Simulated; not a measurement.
Computed results, one entry a study.

### The stack of germanene under 1T-BiSCl, shifted by a third of the diagonal between two gates

The cell holds 5 atoms: 2 Ge, 1 Cl, 1 Bi and 1 S. Cell: a = 3.999 Å, b = 3.999 Å, c = 43.501 Å, α = 90.0°, β = 90.0°, γ = 120.0°. Regions: layer 1: germanene, 2 atoms (2 Ge); layer 2: 1T-BiSCl, 3 atoms (1 Cl, 1 Bi and 1 S). Vacuum lies along c.

* method: plane-wave DFT, r2SCAN-D4, built-in PAW (and 1 further level or step)
* program: unnamed code
* settings of one run: cutoff 500 eV, 42×42×1 k-mesh, Fermi-Dirac occupations, smearing width 0.02585 eV, 2 layers, stack of germanene under 1T-BiSCl, shifted by a third of the diagonal, gates two, opposite, displacement field 0, PAW set soft 2, distance from the layer to a gate 4 Å
* cost: 9 runs, 46 min in all on 4 threads of Arm Neoverse V2, shared host (the runs of this entry)
* notes: The program’s warnings: xc potential rough in thin density. Spin-orbit coupling is left out, which matters for the bands of elements this heavy.
* gap with uncharged gates: none
* electrostatic distance between the gates: 6.74 Å
* geometric distance between the gates: 15.0 Å
* gap at 5.43 V/nm: 0.0573 eV

The field opens a gap, 0.06 eV at 5.4 V/nm. The layers screen the field: the voltage is that of a vacuum gap 8.3 Å narrower than the real distance.

[Hosts, paths, dates, database ids (printed as entryN), source tags and the programs' standing remarks are cut or masked in the printed files.]

[Maps of the electrostatic potential energy from the program leave out the sawtooth potential of an applied field or a dipole correction, so their vacuum need not be flat; planar profiles and work functions include it.]
